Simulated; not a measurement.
## A breaking trace: O, between In atomic chains

When does the contact break, and what does it conduct before?

Method: DFT PBE, plane waves, PAW; relaxation of a junction, electrodes held but for their tips, in the first sound run; inputs show where later runs differ.

## (1) The structure

The cell holds 13 atoms: 12 In and 1 O. Its edges and angles: a = 7.000 Å, b = 7.000 Å, c = 35.302 Å, α = 90.0°, β = 90.0°, γ = 90.0°. Electrodes: In atomic chain; the apex atoms were set 3.952 Å apart. Regions: lower lead, 6 atoms (6 In); bridge, 1 atom (1 O); upper lead, 6 atoms (6 In). Vacuum lies along a and b. The structure is stacked along c, and the current runs across the ab planes.

## (2) Relaxing the junction, displacement 0 Å

The bridge and the electrodes' tips relax, while 8 atoms stay at the lead's spacing, so that the ends still repeat as a lead. The cutoff is set under the files' recommended one to save time.

Contents of input.yaml:

```yaml
crystal:
  lattice:
    - [7.0, 0.0, 0.0]
    - [0.0, 7.0, 0.0]
    - [0.0, 0.0, 35.302]
  atoms:
    - { symbol: In, position: [0.5, 0.5, 0.0] }
    - { symbol: In, position: [0.5, 0.5, 0.08073197] }
    - { symbol: In, position: [0.5, 0.5, 0.16146394] }
    - { symbol: In, position: [0.5, 0.5, 0.24219591] }
    - { symbol: In, position: [0.5, 0.5, 0.322927879] }
    - { symbol: In, position: [0.5, 0.5, 0.403659849] }
    - { symbol: O, position: [0.5, 0.5, 0.459634015], spin: 0.4 }
    - { symbol: In, position: [0.5, 0.5, 0.515608181] }
    - { symbol: In, position: [0.5, 0.5, 0.596340151] }
    - { symbol: In, position: [0.5, 0.5, 0.677072121] }
    - { symbol: In, position: [0.5, 0.5, 0.75780409] }
    - { symbol: In, position: [0.5, 0.5, 0.83853606] }
    - { symbol: In, position: [0.5, 0.5, 0.91926803] }
magnetization:
  spin_polarized: true
kpoints:
  mp_grid: { grid: [1, 1, 1] }
scf:
  occupations: { method: fermi_dirac, width: 0.1 }
hamiltonian:
  xc: pbe
relax:
  constraints: [{ sites: [0, 1, 2, 3, 9, 10, 11, 12] }]
  f_tol: 0.07
  max_steps: 30
basis:
  ecutwfc: "340 eV"
```

The run is started by

```bash
dft run input.yaml --threads 4 --pin off --max-ram 16384MiB --backend cpu --events-out ev --progress --plain --runs-dir out
```

Numbers of over 12 decimals in the logs are rounded to 6 here.

Output:

```text
Warning: basis.ecutwfc = 340 eV is below the records' recommended 420 eV, and the density's cutoff is lower with it unless basis.ecutrho_ratio is high enough to keep the records' density cutoff: compare with a run at a higher cutoff
Engine: dft, aarch64-unknown-linux-gnu
Pseudopotentials: kind: paw
Pseudopotential: In, paw, valence charge 13, recommended cutoff 420 eV (normal), In.paw
Pseudopotential: O, paw, valence charge 6, recommended cutoff 420 eV (normal), O.paw
Functional definition: PBE
  parameter kappa = 0.804
  parameter beta = 0.066725
  exchange = pbe_x(kappa = kappa, mu = beta*pi^2/3)
  correlation = pbe_c(beta = beta)
Crystal: 13 atoms, lattice volume = 1729.798 Å³
Basis set: ecut = 340 eV, 24671 PW (Γ), exchange–correlation on 90×90×432 points (8 copies of the dense FFT grid, shifted against one another)
Bands: 98, of which v1, the nominal top of the filled ones, is band 81 counted from 1 (80 counted from 0)
Symmetry: 16 space group operations
Space group: P4/mmm (ITA 123), of the structure as read, at distance tolerance 1.2e-4 Å
Magnetic group: BNS 123.339 (UNI 999), of the structure as read, at distance tolerance 1.2e-4 Å
k-points: 1
Non-local potential: In, projectors of the file, l = 0: 2, l = 1: 2, l = 2: 2, l = 3: 2
Non-local potential: O, projectors of the file, l = 0: 2, l = 1: 2, l = 2: 1
PAW form: soft (Blöchl's): semilocal exchange-correlation on the pseudo side does not see the compensation charge
PAW one-centre angular grid: In, 590 points (default); XC on 64 Gauss nodes
PAW one-centre angular grid: O, 110 points (default); XC on 64 Gauss nodes
Initial density: superposition of atomic densities (neutral atoms: chi_scale 0, normalization atom)
Starting moments: Σ|m| = 0.4 μB on 1 of 13 sites
Initial wavefunctions: pseudopotential atomic-orbital guess
Functional: x = pbe(κ = 0.804, μ = 0.219515), c = pbe(β = 0.066725)
SCF iter   1: F=—  HF=-67730.486645 eV  |F-HF|=—  |Δ(HF+E_count)|=         —  Δρ=1.46e-2 (↑9.71e-3 ↓1.46e-2)  dr2=1.57e1  dr2_m=1.09e-1  M=0.018 μB ∫|m|=0.082 μB  β_m=0.30  ethr=3.10e-3  ⟨swp⟩=5.0  Hψ=648  notcnv=0
preconditioner: auto → LDOS  [metal: Δε(μ)=0.187 eV  Ē_g=13.418 eV  σ=0.100 eV  W_gap=0.43  n_scr=176 (ndim 8)  ℏωp=11.3 eV  f_vac=0.570  D(μ)=22.55/eV (n_scr^D=112)]
spin=Collinear: LDOS preconditioning applied to the charge; magnetization (m = ρ↑ − ρ↓) channel mixes plain (no charge-response kernel on spin).
SCF iter   2: F=—  HF=-67727.513970 eV  |F-HF|=—  |Δ(HF+E_count)|=    2.97e0  Δρ=7.06e-3 (↑4.20e-3 ↓7.06e-3)  dr2=4.98e0  dr2_m=4.99e-2  M=0.014 μB ∫|m|=0.084 μB  β_m=0.30  ethr=3.10e-3  ⟨swp⟩=2.0  Hψ=422  notcnv=0
SCF iter   3: F=—  HF=-67726.521892 eV  |F-HF|=—  |Δ(HF+E_count)|=   9.92e-1  Δρ=4.44e-3 (↑4.44e-3 ↓2.57e-3)  dr2=1.33e0  dr2_m=2.22e-2  M=0.018 μB ∫|m|=0.103 μB  β_m=0.30  ethr=3.08e-3  ⟨swp⟩=2.0  Hψ=422  notcnv=0
SCF iter   4: F=—  HF=-67726.697499 eV  |F-HF|=—  |Δ(HF+E_count)|=   1.76e-1  Δρ=4.94e-3 (↑3.06e-3 ↓4.94e-3)  dr2=1.49e0  dr2_m=1.54e-2  M=0.012 μB ∫|m|=0.068 μB  β_m=0.30  ethr=8.19e-4  ⟨swp⟩=2.0  Hψ=422  notcnv=0
SCF iter   5: F=—  HF=-67726.404199 eV  |F-HF|=—  |Δ(HF+E_count)|=   2.93e-1  Δρ=1.60e-3 (↑1.60e-3 ↓6.18e-4)  dr2=1.37e-1  dr2_m=7.61e-3  M=0.015 μB ∫|m|=0.070 μB  β_m=0.30  ethr=8.19e-4  ⟨swp⟩=2.0  Hψ=422  notcnv=0
SCF iter   6: F=—  HF=-67726.410992 eV  |F-HF|=—  |Δ(HF+E_count)|=   6.79e-3  Δρ=1.31e-3 (↑2.79e-4 ↓1.31e-3)  dr2=5.67e-2  dr2_m=5.04e-3  M=0.013 μB ∫|m|=0.057 μB  β_m=0.30  ethr=8.44e-5  ⟨swp⟩=2.0  Hψ=418  notcnv=0
SCF iter   7: F=—  HF=-67726.402433 eV  |F-HF|=—  |Δ(HF+E_count)|=   8.56e-3  Δρ=5.98e-4 (↑3.38e-4 ↓5.98e-4)  dr2=4.46e-3  dr2_m=3.04e-3  M=0.012 μB ∫|m|=0.051 μB  β_m=0.30  ethr=3.50e-5  ⟨swp⟩=2.0  Hψ=348  notcnv=0
Mixer restart at iter 7: flushing history
spin-set hold released at iteration 7 (site moments contracting): the magnetisation degrees of freedom join the quasi-Newton model from the next iteration; the mixer history was flushed
SCF iter   8: F=—  HF=-67726.403119 eV  |F-HF|=—  |Δ(HF+E_count)|=   6.86e-4  Δρ=4.19e-4 (↑3.11e-4 ↓4.19e-4)  dr2=1.84e-3  dr2_m=1.88e-3  M=0.012 μB ∫|m|=0.045 μB  β_m=0.65  ethr=2.75e-6  ⟨swp⟩=1.5  Hψ=226  notcnv=0
SCF iter   9: F=—  HF=-67726.404623 eV  |F-HF|=—  |Δ(HF+E_count)|=   1.50e-3  Δρ=1.31e-4 (↑4.88e-5 ↓1.31e-4)  dr2=2.59e-4  dr2_m=1.15e-4  M=0.014 μB ∫|m|=0.033 μB  β_m=0.69  ethr=1.13e-6  ⟨swp⟩=2.0  Hψ=365  notcnv=0
SCF iter  10: F=—  HF=-67726.404679 eV  |F-HF|=—  |Δ(HF+E_count)|=   5.57e-5  Δρ=2.56e-5 (↑2.56e-5 ↓1.48e-5)  dr2=5.12e-5  dr2_m=3.35e-6  M=0.018 μB ∫|m|=0.034 μB  β_m=0.84  ethr=6.17e-8  ⟨swp⟩=2.5  Hψ=643  notcnv=0
SCF iter  11: F=—  HF=-67726.404685 eV  |F-HF|=—  |Δ(HF+E_count)|=   6.07e-6  Δρ=9.49e-6 (↑9.49e-6 ↓7.03e-6)  dr2=8.38e-6  dr2_m=4.56e-7  M=0.025 μB ∫|m|=0.043 μB  β_m=0.80  ethr=3.16e-8  ⟨swp⟩=3.0  Hψ=465  notcnv=0
SCF iter  12: F=—  HF=-67726.404688 eV  |F-HF|=—  |Δ(HF+E_count)|=   3.10e-6  Δρ=7.51e-6 (↑7.51e-6 ↓6.56e-6)  dr2=1.71e-6  dr2_m=6.89e-7  M=0.030 μB ∫|m|=0.051 μB  β_m=0.90  ethr=5.18e-9  ⟨swp⟩=3.0  Hψ=400  notcnv=0
SCF iter  13: F=—  HF=-67726.404699 eV  |F-HF|=—  |Δ(HF+E_count)|=   1.08e-5  Δρ=8.59e-6 (↑8.59e-6 ↓8.39e-6)  dr2=2.44e-7  dr2_m=1.12e-6  M=0.042 μB ∫|m|=0.069 μB  β_m=0.95  ethr=1.05e-9  ⟨swp⟩=3.0  Hψ=389  notcnv=0
SCF iter  14: F=—  HF=-67726.404712 eV  |F-HF|=—  |Δ(HF+E_count)|=   1.31e-5  Δρ=1.04e-5 (↑1.04e-5 ↓1.04e-5)  dr2=3.44e-8  dr2_m=1.72e-6  M=0.052 μB ∫|m|=0.086 μB  β_m=0.91  ethr=1.51e-10  ⟨swp⟩=3.0  Hψ=370  notcnv=0
SCF iter  15: F=-67726.404832 eV  HF=-67726.404804 eV  |F-HF|=2.80e-5  |Δ(HF+E_count)|=   9.13e-5  Δρ=1.98e-5 (↑1.98e-5 ↓1.92e-5)  dr2=7.94e-7  dr2_m=5.97e-6  M=0.098 μB ∫|m|=0.160 μB  β_m=0.68  ethr=2.12e-11  ⟨swp⟩=3.0  Hψ=520  notcnv=0  recentre
SCF iter  16: F=-67726.404832 eV  HF=-67726.404804 eV  |F-HF|=2.86e-5  |Δ(HF+E_count)|=   2.53e-7  Δρ=1.96e-5 (↑1.96e-5 ↓1.93e-5)  dr2=1.73e-7  dr2_m=5.99e-6  M=0.098 μB ∫|m|=0.161 μB  β_m=0.39  ethr=2.12e-11  ⟨swp⟩=2.0  Hψ=358  notcnv=0
SCF iter  17: F=-67726.405011 eV  HF=-67726.404950 eV  |F-HF|=6.04e-5  |Δ(HF+E_count)|=   1.47e-4  Δρ=2.88e-5 (↑2.88e-5 ↓2.79e-5)  dr2=1.06e-6  dr2_m=1.28e-5  M=0.144 μB ∫|m|=0.235 μB  β_m=0.50  ethr=2.12e-11  ⟨swp⟩=3.0  Hψ=514  notcnv=0
SCF iter  18: F=-67726.405554 eV  HF=-67726.405406 eV  |F-HF|=1.48e-4  |Δ(HF+E_count)|=   4.56e-4  Δρ=4.77e-5 (↑4.77e-5 ↓4.44e-5)  dr2=1.42e-5  dr2_m=3.35e-5  M=0.236 μB ∫|m|=0.383 μB  β_m=0.60  ethr=2.12e-11  ⟨swp⟩=4.0  Hψ=565  notcnv=0
[...]
preconditioner: auto → LDOS  [metal: Δε(μ)=0.131 eV  Ē_g=13.232 eV  σ=0.100 eV  W_gap=0.32  n_scr=176 (ndim 8)  ℏωp=11.3 eV  f_vac=0.604  D(μ)=17.29/eV (n_scr^D=78)]
spin=Collinear: LDOS preconditioning applied to the charge; magnetization (m = ρ↑ − ρ↓) channel mixes plain (no charge-response kernel on spin).
SCF iter   2: F=—  HF=-67726.484468 eV  |F-HF|=—  |Δ(HF+E_count)|=   1.03e-3  Δρ=3.46e-4 (↑3.46e-4 ↓2.15e-4)  dr2=3.35e-2  dr2_m=3.29e-4  M=0.956 μB ∫|m|=3.833 μB  β_m=0.62  ethr=3.78e-5  ⟨swp⟩=1.0  Hψ=196  notcnv=0
SCF iter   3: F=—  HF=-67726.483578 eV  |F-HF|=—  |Δ(HF+E_count)|=   8.90e-4  Δρ=9.03e-5 (↑9.03e-5 ↓6.94e-5)  dr2=2.02e-3  dr2_m=2.17e-5  M=0.988 μB ∫|m|=3.861 μB  β_m=0.72  ethr=2.07e-5  ⟨swp⟩=1.5  Hψ=202  notcnv=0
SCF iter   4: F=—  HF=-67726.483752 eV  |F-HF|=—  |Δ(HF+E_count)|=   1.73e-4  Δρ=5.30e-5 (↑4.11e-5 ↓5.30e-5)  dr2=4.16e-4  dr2_m=6.43e-6  M=1.005 μB ∫|m|=3.886 μB  β_m=0.73  ethr=1.25e-6  ⟨swp⟩=2.0  Hψ=238  notcnv=0
SCF iter   5: F=—  HF=-67726.483787 eV  |F-HF|=—  |Δ(HF+E_count)|=   3.54e-5  Δρ=4.19e-5 (↑4.19e-5 ↓4.17e-5)  dr2=1.76e-4  dr2_m=2.75e-6  M=1.014 μB ∫|m|=3.904 μB  β_m=0.63  ethr=2.57e-7  ⟨swp⟩=2.0  Hψ=372  notcnv=0
SCF iter   6: F=—  HF=-67726.483783 eV  |F-HF|=—  |Δ(HF+E_count)|=   3.87e-6  Δρ=1.39e-5 (↑1.31e-5 ↓1.39e-5)  dr2=3.77e-5  dr2_m=1.40e-6  M=1.016 μB ∫|m|=3.913 μB  β_m=0.67  ethr=1.09e-7  ⟨swp⟩=2.0  Hψ=354  notcnv=0
SCF iter   7: F=-67726.483790 eV  HF=-67726.483792 eV  |F-HF|=2.23e-6  |Δ(HF+E_count)|=   8.60e-6  Δρ=7.29e-6 (↑7.29e-6 ↓5.87e-6)  dr2=5.89e-6  dr2_m=4.91e-7  M=1.016 μB ∫|m|=3.926 μB  ethr=1.02e-8  ⟨swp⟩=4.0  Hψ=548  notcnv=0
SCF 2 converged in 7 iterations: F = -67726.483790 eV  dr2 = 5.89e-6
relax step   2: F+E_penalty+E_count = -67726.48378959 eV  Δ(F+E_penalty+E_count) = -4.656e-2 eV  max|allowed force component| = 7.467e-2 eV/Å  Δτ_max = 0.0768 Å  (7 SCF iters, dr2 threshold 1.65e-5 eV, accepted)
SCF iter   1: F=—  HF=-67726.484665 eV  |F-HF|=—  |Δ(HF+E_count)|=         —  Δρ=8.33e-5 (↑8.33e-5 ↓5.52e-5)  dr2=2.77e-3  dr2_m=1.73e-5  M=1.010 μB ∫|m|=3.929 μB  β_m=0.30  ethr=1.34e-5  ⟨swp⟩=2.5  Hψ=440  notcnv=0
preconditioner: auto → LDOS  [metal: Δε(μ)=0.124 eV  Ē_g=13.232 eV  σ=0.100 eV  W_gap=0.30  n_scr=176 (ndim 8)  ℏωp=11.3 eV  f_vac=0.604  D(μ)=17.08/eV (n_scr^D=78)]
spin=Collinear: LDOS preconditioning applied to the charge; magnetization (m = ρ↑ − ρ↓) channel mixes plain (no charge-response kernel on spin).
SCF iter   2: F=—  HF=-67726.484642 eV  |F-HF|=—  |Δ(HF+E_count)|=   2.30e-5  Δρ=6.16e-5 (↑6.16e-5 ↓3.66e-5)  dr2=1.24e-3  dr2_m=1.06e-5  M=1.010 μB ∫|m|=3.932 μB  β_m=0.59  ethr=1.71e-6  ⟨swp⟩=1.0  Hψ=226  notcnv=0
SCF iter   3: F=—  HF=-67726.484625 eV  |F-HF|=—  |Δ(HF+E_count)|=   1.64e-5  Δρ=1.75e-5 (↑1.75e-5 ↓1.23e-5)  dr2=5.97e-5  dr2_m=1.24e-6  M=1.011 μB ∫|m|=3.943 μB  β_m=0.67  ethr=7.67e-7  ⟨swp⟩=1.5  Hψ=198  notcnv=0
SCF iter   4: F=—  HF=-67726.484780 eV  |F-HF|=—  |Δ(HF+E_count)|=   1.54e-4  Δρ=8.93e-6 (↑7.86e-6 ↓8.93e-6)  dr2=1.27e-5  dr2_m=5.13e-7  M=1.011 μB ∫|m|=3.952 μB  β_m=0.73  ethr=3.69e-8  ⟨swp⟩=2.0  Hψ=240  notcnv=0
SCF iter   5: F=—  HF=-67726.484783 eV  |F-HF|=—  |Δ(HF+E_count)|=   3.68e-6  Δρ=6.05e-6 (↑6.05e-6 ↓5.85e-6)  dr2=4.75e-6  dr2_m=2.82e-7  M=1.010 μB ∫|m|=3.961 μB  β_m=0.83  ethr=7.86e-9  ⟨swp⟩=2.0  Hψ=249  notcnv=0
SCF iter   6: F=—  HF=-67726.484786 eV  |F-HF|=—  |Δ(HF+E_count)|=   2.45e-6  Δρ=7.00e-6 (↑7.00e-6 ↓6.89e-6)  dr2=3.73e-6  dr2_m=1.63e-7  M=1.008 μB ∫|m|=3.966 μB  β_m=0.68  ethr=2.93e-9  ⟨swp⟩=2.0  Hψ=365  notcnv=0
SCF iter   7: F=—  HF=-67726.484787 eV  |F-HF|=—  |Δ(HF+E_count)|=   1.20e-6  Δρ=2.83e-6 (↑2.83e-6 ↓2.46e-6)  dr2=4.77e-7  dr2_m=9.46e-8  M=1.006 μB ∫|m|=3.971 μB  β_m=0.81  ethr=2.30e-9  ⟨swp⟩=2.0  Hψ=360  notcnv=0
SCF iter   8: F=—  HF=-67726.484788 eV  |F-HF|=—  |Δ(HF+E_count)|=   1.22e-6  Δρ=2.15e-6 (↑2.15e-6 ↓1.79e-6)  dr2=3.71e-7  dr2_m=5.17e-8  M=1.003 μB ∫|m|=3.976 μB  β_m=0.90  ethr=2.95e-10  ⟨swp⟩=2.0  Hψ=348  notcnv=0
SCF iter   9: F=—  HF=-67726.484789 eV  |F-HF|=—  |Δ(HF+E_count)|=   9.38e-7  Δρ=1.39e-6 (↑1.39e-6 ↓1.19e-6)  dr2=1.74e-7  dr2_m=2.00e-8  M=0.999 μB ∫|m|=3.981 μB  β_m=0.88  ethr=2.29e-10  ⟨swp⟩=2.0  Hψ=374  notcnv=0
SCF iter  10: F=-67726.484789 eV  HF=-67726.484789 eV  |F-HF|=1.51e-8  |Δ(HF+E_count)|=   3.78e-7  Δρ=7.67e-7 (↑7.67e-7 ↓6.72e-7)  dr2=2.54e-8  dr2_m=7.25e-9  M=0.997 μB ∫|m|=3.984 μB  ethr=6.17e-11  ⟨swp⟩=4.0  Hψ=570  notcnv=0
SCF 3 converged in 10 iterations: F = -67726.484789 eV  dr2 = 2.54e-8
  greatest PAW one-centre occupation: 0.984 electrons in one spin orbital (limit 2), on the In atom at site 5 (counted from 0), in its partial waves of l = 2
relax step   3: F+E_penalty+E_count = -67726.48478941 eV  Δ(F+E_penalty+E_count) = -9.998e-4 eV  max|allowed force component| = 4.375e-3 eV/Å  Δτ_max = 0.0133 Å  (10 SCF iters, accepted)
SCF converged after 10 iterations
Magnetization: 0.9968 μB (81.4984 up, 80.5016 down)
Absolute magnetization: 4.0318 μB (∫|ρ↑−ρ↓|, with the PAW one-centre terms)
Spin contamination: 0.9982 ħ² per cell (⟨S²⟩ above its minimum at these occupations)
Per-site moments (μB) at R_I (Å): [(-0.067915, 1.175625), (-0.075509, 1.175625), (-0.018742, 1.175625), (0.087662, 1.138458), (0.119055, 1.138458), (0.00523864, 0.821053), (0.00733473, 0.821053), (0.00523864, 0.821053), (0.119055, 1.138458), (0.087662, 1.138458), (-0.018742, 1.175625), (-0.075509, 1.175625), (-0.067915, 1.175625)]
Free energy (F): -67726.484789 eV
Harris-Foulkes:  -67726.484789 eV  (|F-HF|=1.51e-8)
Internal energy: -67725.919235 eV  (E = F + TS)
E sigma→0 (E₀):  -67726.202012 eV
Entropy (-TS):   -0.565554 eV (-43.504 meV/atom)
Fermi energy:    -0.692195 eV
--- Per-component energies (eV) ---
  E_band       = -2085.221589
  E_kinetic    = 3059.553139
  E_local      = -29901.090998  (includes V_loc(G=0)·N_el)
  E_nonlocal   = 4434.422423
  E_hartree    = 12598.974821
  E_xc         = -2653.679859
  E_vxc        = -1274.696412  (∫ρ·V_xc dr)
  E_paw        = -49969.326929  (= ΣΔE_a)
  E_vpaw       = -3601.363310  (= ΣTr[D̂ρ^β])
  E_aug_tail   = 0.004842  (compensation charges beyond the density's cutoff)
  E_ewald      = -5294.776674
  E_smearing   = -0.565554  (= −TS)
  E_closure    = 0.000000  (closes the sum)
  Σ components = -67726.484789   (vs F -67726.484789, Δ=0.00e0)
--- Forces (eV/Å), atoms counted from 1 ---
  atom   1  In    -0.00000000    -0.00000000     0.01119765
  atom   2  In    -0.00000000     0.00000000    -0.08688368
  atom   3  In     0.00000000    -0.00000000    -0.04936177
  atom   4  In     0.00000000     0.00000000    -0.32266144
  atom   5  In     0.00000000     0.00000000     0.00437510
  atom   6  In     0.00000000     0.00000000     0.00168509
  atom   7  O      0.00000000    -0.00000000     0.00000000
  atom   8  In     0.00000000     0.00000000    -0.00168509
  atom   9  In     0.00000000     0.00000000    -0.00437510
  atom  10  In     0.00000000     0.00000000     0.32266144
  atom  11  In     0.00000000    -0.00000000     0.04936177
  atom  12  In    -0.00000000     0.00000000     0.08688368
  atom  13  In    -0.00000000    -0.00000000    -0.01119765
  max |Σ_I F_I| component: 1.73e-18 eV/Å
--- Relaxed structure (3 steps of the walk, 3 accepted, 0 SCFs on fresh bases) ---
  F+E_penalty+E_count = -67726.48478941 eV   max|allowed force component| = 4.375e-3 eV/Å
  atoms:
    - { symbol: In, position: [0.5, 0.5, 7.692307955139337e-11] }
    - { symbol: In, position: [0.5, 0.5, 0.080732] }
    - { symbol: In, position: [0.5, 0.5, 0.161464] }
    - { symbol: In, position: [0.5, 0.5, 0.242196] }
    - { symbol: In, position: [0.5, 0.5, 0.320376] }
    - { symbol: In, position: [0.5, 0.5, 0.403251] }
    - { symbol: O, position: [0.5, 0.5, 0.459634] }
    - { symbol: In, position: [0.5, 0.5, 0.516017] }
    - { symbol: In, position: [0.5, 0.5, 0.598892] }
    - { symbol: In, position: [0.5, 0.5, 0.677072] }
    - { symbol: In, position: [0.5, 0.5, 0.757804] }
    - { symbol: In, position: [0.5, 0.5, 0.838536] }
    - { symbol: In, position: [0.5, 0.5, 0.919268] }
```

Run time: 34 s. Hardware: 4 threads of Arm Neoverse V2, shared host; peak memory 1.3 GiB; 2.1 min of CPU time.

Step by step:

| step | energy less that of the first step (eV) | largest force component (eV/Å) |
| --- | --- | --- |
| 1 | 0.0000 | 0.5144 |
| 2 | -0.0466 | 0.0747 |
| 3 | -0.0476 | 0.0044 |

The run keeps the 16 symmetry operations that it works with, so distortions that break them were not tested.

The atoms that moved most (Å):

```
atom     dx     dy      dz  length
 In9  0.000  0.000   0.090   0.090
 In5  0.000  0.000  -0.090   0.090
 In8  0.000  0.000   0.014   0.014
 In6  0.000  0.000  -0.014   0.014
```

Numbers from this step:

- energy at zero smearing: -67726.2020 eV
- total moment: 0.9968 μB
- absolute moment: 4.032 μB

Site moment by atom:

```
atom  site moment (μB)
 In1            -0.068
 In2            -0.076
 In3            -0.019
 In4             0.088
 In5             0.119
 In6             0.005
  O7             0.007
 In8             0.005
 In9             0.119
In10             0.088
In11            -0.019
In12            -0.076
In13            -0.068
```

The largest force component on a free atom ends at 0.004 eV/Å, under the limit of 0.07. The apex atoms end 3.98 Å apart, and their nearest bridge atoms lie at 1.99 Å (In–O) and 1.99 Å (In–O).

(Continued in part 2 of 4.)

[Logs are printed without paths, hosts, clocks, repeated set-up lines and the standing remarks that a program may print on its own settings, such as how far it seeks lower states.]

[Hosts, paths, dates, database ids (printed as entryN), source tags and the programs' standing remarks are cut or masked in the printed files.]
